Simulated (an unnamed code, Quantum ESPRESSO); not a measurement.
# puckered GeS, 1 layer in an electric field, part 4 of 6

How does puckered GeS, 1 layer respond to a gate-like field without added charge?

Quantum ESPRESSO 7.5; plane-wave DFT, LDA, GBRV ultrasoft pseudopotentials; geometry and cross-check by the unnamed code with PAW datasets.

So far. Step 5 (Band structure: no field): Along this path the valence top lies at Γ and the conduction bottom near Y. Step 6 (Self-consistent run: field 0.1 V/Å): The dipole goes from 0.0000 to 0.0441 e Å, 0.4403 e Å per V/Å.

### 7. Potential by pp.x

f1.pot.in

```
&inputpp
  prefix = 'f1'
  outdir = './out'
  filplot = 'f1.pot.dat'
  plot_num = 11
/
```

The run is started by

```sh
$ OMP_NUM_THREADS=1 mpirun -n 4 pp.x -in f1.pot.in > f1.pot.out
```

This step gave:

```
slope of the potential above                                          : 0.1000 eV/Å
upper vacuum line continued to the top atoms, over the valence top    : 5.233 eV
slope of the potential below                                          : 0.09998 eV/Å
lower vacuum line continued to the bottom atoms, over the valence top : 5.459 eV
```

The slope in the vacuum is 0.100 eV/Å for an applied 0.10 V/Å, as it should be.

### 8. Ground state: field 0.2 V/Å

f2.in

```
&control
  prefix = 'f2'
  outdir = './out'
  pseudo_dir = './pseudo'
  calculation = 'scf'
  tprnfor = .true.
  tefield = .true.
  dipfield = .true.
/
&system
  ibrav = 0
  nat = 4
  ntyp = 2
  ecutwfc = 40
  ecutrho = 200
  occupations = 'smearing'
  smearing = 'fd'
  degauss = 0.004
  edir = 3
  emaxpos = 0.97
  eopreg = 0.04
  eamp = 0.00388938
/
&electrons
  conv_thr = 1e-09
  mixing_beta = 0.4
  electron_maxstep = 120
  mixing_mode = 'plain'
  startingpot = 'file'
/
ATOMIC_SPECIES
  Ge  72.6300  ge_lda_v1.4.uspp.F.UPF
  S   32.0600  s_lda_v1.4.uspp.F.UPF
CELL_PARAMETERS angstrom
  4.54359089318401 0.00000000000000 -0.00000000000000
  0.00000000000000 3.63415670882300 0.00000000000000
  -0.00000000000000 0.00000000000000 19.44000000000000
ATOMIC_POSITIONS crystal
  Ge  0.069607640105 0.000000000000 0.433871187628
  S   0.430397805747 0.500000000000 0.445724041331
  S   0.930390427122 0.000000000000 0.554275580914
  Ge  0.569604127026 0.500000000000 0.566129190126
K_POINTS automatic
  8 8 1 0 0 0
```

The run is started by

```sh
$ cp -r out/f0.save out/f2.save
$ OMP_NUM_THREADS=1 mpirun -n 4 pw.x -nk 4 -in f2.in > f2.out
```

The program printed:

```text
[banner, memory and clock lines left out]
Program PWSCF v.7.5 starts
[...]
number of electrons       =        40.00
     number of Kohn-Sham states=           24
     kinetic-energy cutoff     =      40.0000  Ry
     charge density cutoff     =     200.0000  Ry
[...]
number of k points=    34  Fermi-Dirac smearing, width (Ry)=  0.0040
[...]
Dense  grid:   103581 G-vectors     FFT dimensions: (  40,  32, 180)
[...]
The initial density is read from file :
[...]
negative rho (up, down):  8.081E-05 0.000E+00
[...]
Starting wfcs are   26 randomized atomic wfcs
[...]
negative rho (up, down):  7.995E-05 0.000E+00
[...]
estimated scf accuracy    <       0.03014412 Ry
[...]
negative rho (up, down):  7.986E-05 0.000E+00
[...]
estimated scf accuracy    <       0.12934500 Ry
[...]
negative rho (up, down):  7.994E-05 0.000E+00
[...]
estimated scf accuracy    <       0.00029545 Ry
[...]
negative rho (up, down):  8.009E-05 0.000E+00
[...]
estimated scf accuracy    <       0.00007339 Ry
[...]
negative rho (up, down):  8.029E-05 0.000E+00
[...]
estimated scf accuracy    <       0.00000591 Ry
[...]
negative rho (up, down):  8.042E-05 0.000E+00
[...]
estimated scf accuracy    <       0.00000041 Ry
[...]
negative rho (up, down):  8.048E-05 0.000E+00
[...]
estimated scf accuracy    <       0.00000002 Ry
[...]
negative rho (up, down):  8.050E-05 0.000E+00
[...]
estimated scf accuracy    <          3.3E-09 Ry
[...]
negative rho (up, down):  8.051E-05 0.000E+00
[...]
estimated scf accuracy    <          1.1E-09 Ry
[...]
negative rho (up, down):  8.052E-05 0.000E+00
[...]
Computed dipole along edir(3) :
        Dipole                0.1665 Ry au,          0.4231 Debye
        Dipole field          0.0010 Ry au,
        E field amplitude [Ha a.u.]:  3.8894E-03
        Potential amp.        0.2062 Ry
        Total length         35.2668 bohr
[...]
the Fermi energy is    -1.3463 ev
!    total energy              =    -474.39360417 Ry
     estimated scf accuracy    <          5.2E-10 Ry
     smearing contrib. (-TS)   =      -0.00000000 Ry
     internal energy E=F+TS    =    -474.39360417 Ry
[...]
one-electron contribution =   -1520.20031328 Ry
     hartree contribution      =     778.11283419 Ry
     xc contribution           =    -131.05259435 Ry
     ewald contribution        =     398.74760347 Ry
     electric field correction =      -0.00113420 Ry
     convergence has been achieved in  10 iterations
     negative rho (up, down):  8.052E-05 0.000E+00
[...]
Total force =     0.025432     Total SCF correction =     0.000132
[...]
```

Read from the output:

```
free energy                          : -6454.4538 eV
Fermi energy                         : -1.346 eV
dipole along the normal              : 0.08809 e·Å
valence top, on the run's zero       : -2.173 eV
conduction bottom, on the run's zero : -0.5214 eV
gap by band count                    : 1.651 eV
```

The dipole goes from 0.0000 to 0.0881 e Å, 0.4403 e Å per V/Å.

### 9. Potential by pp.x

f2.pot.in

```
&inputpp
  prefix = 'f2'
  outdir = './out'
  filplot = 'f2.pot.dat'
  plot_num = 11
/
```

The run is started by

```sh
$ OMP_NUM_THREADS=1 mpirun -n 4 pp.x -in f2.pot.in > f2.pot.out
```

Numbers from this step:

| Item | Value |
| --- | --- |
| slope of the potential above | 0.2000 eV/Å |
| upper vacuum line continued to the top atoms, over the valence top | 5.123 eV |
| slope of the potential below | 0.2000 eV/Å |
| lower vacuum line continued to the bottom atoms, over the valence top | 5.574 eV |

The slope in the vacuum is 0.200 eV/Å for an applied 0.20 V/Å, as it should be.

### 10. Bands along a path: field 0.2 V/Å

f2.bands.in

```
&control
  prefix = 'f2.bands'
  outdir = './out'
  pseudo_dir = './pseudo'
  calculation = 'bands'
  tefield = .true.
  dipfield = .true.
/
&system
  ibrav = 0
  nat = 4
  ntyp = 2
  ecutwfc = 40
  ecutrho = 200
  occupations = 'smearing'
  smearing = 'fd'
  degauss = 0.004
  edir = 3
  emaxpos = 0.97
  eopreg = 0.04
  eamp = 0.00388938
  nbnd = 26
/
&electrons
  conv_thr = 1e-07
  mixing_beta = 0.4
  electron_maxstep = 120
  mixing_mode = 'local-TF'
/
ATOMIC_SPECIES
  Ge  72.6300  ge_lda_v1.4.uspp.F.UPF
  S   32.0600  s_lda_v1.4.uspp.F.UPF
CELL_PARAMETERS angstrom
  4.54359089318401 0.00000000000000 -0.00000000000000
  0.00000000000000 3.63415670882300 0.00000000000000
  -0.00000000000000 0.00000000000000 19.44000000000000
ATOMIC_POSITIONS crystal
  Ge  0.069607640105 0.000000000000 0.433871187628
  S   0.430397805747 0.500000000000 0.445724041331
  S   0.930390427122 0.000000000000 0.554275580914
  Ge  0.569604127026 0.500000000000 0.566129190126
K_POINTS crystal_b
5
  0.0000000000 0.0000000000 0.0000000000 14
  0.5000000000 0.0000000000 0.0000000000 14
  0.5000000000 0.5000000000 0.0000000000 14
  0.0000000000 0.5000000000 0.0000000000 14
  0.0000000000 0.0000000000 0.0000000000 1
```

The run is started by

```sh
$ cp -r out/f2.save out/f2.bands.save
$ cp out/f2.xml out/f2.bands.xml
$ OMP_NUM_THREADS=1 mpirun -n 4 pw.x -nk 4 -in f2.bands.in > f2.bands.out
```

The program printed:

```text
[banner, memory and clock lines left out]
Program PWSCF v.7.5 starts
[citation notice left out]

[...]
bravais-lattice index     =            0
     lattice parameter (alat)  =       8.5861  a.u.
     unit-cell volume          =    2166.1859 (a.u.)^3
     number of atoms/cell      =            4
     number of atomic types    =            2
     number of electrons       =        40.00
     number of Kohn-Sham states=           26
     kinetic-energy cutoff     =      40.0000  Ry
     charge density cutoff     =     200.0000  Ry
     Exchange-correlation=  SLA  PZ   NOGX NOGC
                           (   1   1   0   0   0   0   0)

[...]
PseudoPot. # 1 for Ge read from file:
     ./pseudo/ge_lda_v1.4.uspp.F.UPF
     Pseudo is Ultrasoft + core correction, Zval = 14.0
     Generated by new atomic code, or converted to UPF format
     Using radial grid of  873 points,  6 beta functions with:
                l(1) =   0
                l(2) =   0
                l(3) =   1
                l(4) =   1
                l(5) =   2
                l(6) =   2
     Q(r) pseudized with  8 coefficients,  rinner =    1.400   1.400   1.400
                                                       1.400   1.400

     PseudoPot. # 2 for S  read from file:
     ./pseudo/s_lda_v1.4.uspp.F.UPF
     Pseudo is Ultrasoft + core correction, Zval =  6.0
     Generated by new atomic code, or converted to UPF format
     Using radial grid of  907 points,  6 beta functions with:
                l(1) =   0
                l(2) =   0
                l(3) =   1
                l(4) =   1
                l(5) =   2
                l(6) =   2
     Q(r) pseudized with  8 coefficients,  rinner =    1.300   1.300   1.300
                                                       1.300   1.300

     atomic species   valence    mass     pseudopotential
     Ge               14.00    72.63000     Ge( 1.00)
     S                 6.00    32.06000     S ( 1.00)

     No symmetry found

[...]
number of k points=    57  Fermi-Dirac smearing, width (Ry)=  0.0040
[...]
Dense  grid:   103581 G-vectors     FFT dimensions: (  40,  32, 180)

     Smooth grid:    74019 G-vectors     FFT dimensions: (  36,  27, 150)

     The potential is recalculated from file :
     ./out/f2.bands.save/charge-density

     negative rho (up, down):  8.052E-05 0.000E+00

     Adding external electric field

     Computed dipole along edir(3) :
        Dipole                0.1665 Ry au,          0.4231 Debye
        Dipole field          0.0010 Ry au,

        E field amplitude [Ha a.u.]:  3.8894E-03
        Potential amp.        0.2062 Ry
        Total length         35.2668 bohr

     Starting wfcs are   26 randomized atomic wfcs

     Band Structure Calculation
     Davidson diagonalization with overlap

     ethr =  2.50E-10,  avg # of iterations = 40.6

     End of band structure calculation

          k = 0.0000 0.0000 0.0000 (  9225 PWs)   bands (ev):

   -26.3510 -26.3448 -26.3220 -26.3146 -26.3131 -26.3024 -26.2902 -26.2845
   -26.2741 -26.2620 -16.0490 -14.3507  -9.8227  -7.0914  -6.3344  -5.5588
    -4.8642  -3.5905  -3.5488  -2.1727  -0.3809   0.6655   1.2350   2.1453
     2.1860   2.8245

          k = 0.0357 0.0000 0.0000 (  9239 PWs)   bands (ev):

   -26.3510 -26.3448 -26.3220 -26.3146 -26.3131 -26.3024 -26.2902 -26.2845
   -26.2741 -26.2620 -16.0436 -14.3542  -9.8315  -7.1506  -6.2913  -5.5364
    -4.8589  -3.5643  -3.5501  -2.1938  -0.3638   0.6715   1.2081   2.1542
     2.1712   2.8305

[...]
```

This step gave:

```
conduction bottom, on the run's zero : -0.5246 eV
gap by band count                    : 1.648 eV
```

Band numbers count within the set of bands kept for display. The electronic bands at the labelled points (eV, zero at the highest filled level of the SCF mesh; v1 is the highest filled band, c1 the lowest empty one):

| point | v4 | v3 | v2 | v1 | c1 | c2 | c3 | c4 |
| --- | --- | --- | --- | --- | --- | --- | --- | --- |
| Γ | -2.69 | -1.42 | -1.38 | 0.00 | 1.79 | 2.84 | 3.41 | 4.32 |
| halfway | -2.45 | -1.47 | -0.72 | -0.47 | 2.40 | 2.44 | 3.01 | 3.91 |
| X | -1.90 | -1.87 | -0.46 | -0.42 | 2.27 | 2.31 | 3.71 | 3.77 |
| halfway | -2.35 | -2.35 | -0.84 | -0.81 | 3.21 | 3.25 | 4.08 | 4.12 |
| S | -3.55 | -3.54 | -1.04 | -1.03 | 3.43 | 3.46 | 4.44 | 4.46 |
| halfway | -2.81 | -2.80 | -1.01 | -0.99 | 2.54 | 2.54 | 3.96 | 4.00 |
| Y | -2.13 | -2.11 | -1.07 | -1.03 | 1.81 | 1.85 | 2.85 | 2.89 |
| halfway | -2.82 | -2.02 | -1.01 | -0.33 | 2.13 | 2.31 | 3.61 | 3.61 |
| Γ | -2.69 | -1.42 | -1.38 | 0.00 | 1.79 | 2.84 | 3.41 | 4.32 |

Upper empty bands that drop with the field can be states of the vacuum, held by the sawtooth; they depend on the cell's width.

Along this path the valence top lies at Γ and the conduction bottom near Y.

### 11. Ground state: field 0.4 V/Å

f3.in is the input of step 8 with these lines changed:

```diff
@@ -1,3 +1,3 @@
 &control
-  prefix = 'f2'
+  prefix = 'f3'
   outdir = './out'
@@ -21,3 +21,3 @@
   eopreg = 0.04
-  eamp = 0.00388938
+  eamp = 0.00777876
 /
```

The run is started by

```sh
$ cp -r out/f0.save out/f3.save
$ OMP_NUM_THREADS=1 mpirun -n 4 pw.x -nk 4 -in f3.in > f3.out
```

The program printed:

```text
[banner, memory and clock lines left out]
Program PWSCF v.7.5 starts
[...]
number of electrons       =        40.00
     number of Kohn-Sham states=           24
     kinetic-energy cutoff     =      40.0000  Ry
     charge density cutoff     =     200.0000  Ry
[...]
number of k points=    34  Fermi-Dirac smearing, width (Ry)=  0.0040
[...]
Dense  grid:   103581 G-vectors     FFT dimensions: (  40,  32, 180)
[...]
The initial density is read from file :
[...]
negative rho (up, down):  8.081E-05 0.000E+00
[...]
Starting wfcs are   26 randomized atomic wfcs
[...]
negative rho (up, down):  7.719E-05 0.000E+00
[...]
estimated scf accuracy    <       0.12362842 Ry
[...]
negative rho (up, down):  7.615E-05 0.000E+00
[...]
estimated scf accuracy    <       0.59322303 Ry
[...]
negative rho (up, down):  7.629E-05 0.000E+00
[...]
estimated scf accuracy    <       0.00113618 Ry
[...]
negative rho (up, down):  7.724E-05 0.000E+00
[...]
estimated scf accuracy    <       0.00038767 Ry
[...]
negative rho (up, down):  7.842E-05 0.000E+00
[...]
estimated scf accuracy    <       0.00001470 Ry
[...]
negative rho (up, down):  7.903E-05 0.000E+00
[...]
estimated scf accuracy    <       0.00002229 Ry
[...]
negative rho (up, down):  7.933E-05 0.000E+00
[...]
estimated scf accuracy    <       0.00000261 Ry
[...]
negative rho (up, down):  7.946E-05 0.000E+00
[...]
estimated scf accuracy    <       0.00000004 Ry
[...]
negative rho (up, down):  7.949E-05 0.000E+00
[...]
estimated scf accuracy    <       0.00000003 Ry
[...]
negative rho (up, down):  7.950E-05 0.000E+00
[...]
estimated scf accuracy    <       0.00000001 Ry
[...]
negative rho (up, down):  7.951E-05 0.000E+00
[...]
Computed dipole along edir(3) :
        Dipole                0.3335 Ry au,          0.8477 Debye
        Dipole field          0.0019 Ry au,
        E field amplitude [Ha a.u.]:  7.7788E-03
        Potential amp.        0.4122 Ry
        Total length         35.2668 bohr
[...]
the Fermi energy is    -1.3243 ev
!    total energy              =    -474.39554871 Ry
     estimated scf accuracy    <          2.6E-10 Ry
     smearing contrib. (-TS)   =      -0.00000000 Ry
     internal energy E=F+TS    =    -474.39554871 Ry
[...]
one-electron contribution =   -1520.18193740 Ry
     hartree contribution      =     778.09544247 Ry
     xc contribution           =    -131.05211392 Ry
     ewald contribution        =     398.74760347 Ry
     electric field correction =      -0.00454333 Ry
     convergence has been achieved in  11 iterations
     negative rho (up, down):  7.951E-05 0.000E+00
[...]
Total force =     0.026077     Total SCF correction =     0.000127
[...]
```

Numbers from this step:

- free energy: -6454.4803 eV
- Fermi energy: -1.324 eV
- dipole along the normal: 0.1765 e·Å
- valence top, on the run's zero: -2.150 eV
- conduction bottom, on the run's zero: -0.4999 eV
- gap by band count: 1.650 eV

The dipole goes from 0.0000 to 0.1765 e Å, 0.4412 e Å per V/Å.

### 12. Electrostatic potential

f3.pot.in

```
&inputpp
  prefix = 'f3'
  outdir = './out'
  filplot = 'f3.pot.dat'
  plot_num = 11
/
```

The run is started by

```sh
$ OMP_NUM_THREADS=1 mpirun -n 4 pp.x -in f3.pot.in > f3.pot.out
```

This step gave:

* slope of the potential above: 0.4000 eV/Å
* upper vacuum line continued to the top atoms, over the valence top: 4.904 eV
* slope of the potential below: 0.4000 eV/Å
* lower vacuum line continued to the bottom atoms, over the valence top: 5.809 eV

The slope in the vacuum is 0.400 eV/Å for an applied 0.40 V/Å, as it should be.

Each curve counts from the valence top of its own run.

The runs together. Potential energy against z:

| z (Å) | potential at 0 V/Å (eV) | potential at 0.1 V/Å (eV) | potential at 0.2 V/Å (eV) | potential at 0.4 V/Å (eV) |
| --- | --- | --- | --- | --- |
| 0 | 5.35 | 4.98 | 4.62 | 3.90 |
| 1 | 5.35 | 4.72 | 4.09 | 2.84 |
| 2 | 5.35 | 4.82 | 4.29 | 3.24 |
| 3 | 5.35 | 4.92 | 4.49 | 3.64 |
| 4 | 5.35 | 5.02 | 4.69 | 4.04 |
| 5 | 5.34 | 5.11 | 4.88 | 4.43 |
| 6 | 5.31 | 5.18 | 5.05 | 4.80 |
| 7 | 4.76 | 4.71 | 4.66 | 4.57 |
| 8 | -3.86 | -3.87 | -3.88 | -3.90 |
| 9 | -7.34 | -7.35 | -7.35 | -7.36 |
| 10 | 0.812 | 0.813 | 0.814 | 0.816 |
| 11 | -11.0 | -11.0 | -11.0 | -11.0 |
| 12 | 3.23 | 3.25 | 3.28 | 3.32 |
| 13 | 5.23 | 5.32 | 5.42 | 5.61 |
| 14 | 5.34 | 5.53 | 5.72 | 6.10 |
| 15 | 5.34 | 5.63 | 5.92 | 6.50 |
| 16 | 5.35 | 5.73 | 6.12 | 6.90 |
| 17 | 5.35 | 5.83 | 6.32 | 7.30 |
| 18 | 5.35 | 5.93 | 6.52 | 7.70 |
| 19 | 5.35 | 5.76 | 6.18 | 7.03 |

(Continued in part 5 of 6.)

[Logs are printed without paths, hosts, clocks, repeated set-up lines and the standing remarks that a program may print on its own settings, such as how far it seeks lower states.]

[Hosts, paths, dates, database ids (printed as entryN), source tags and the programs' standing remarks are cut or masked in the printed files.]

[Maps of the electrostatic potential energy from the unnamed code leave out the sawtooth potential of an applied field or a dipole correction, so their vacuum need not be flat; planar profiles and work functions include it.]
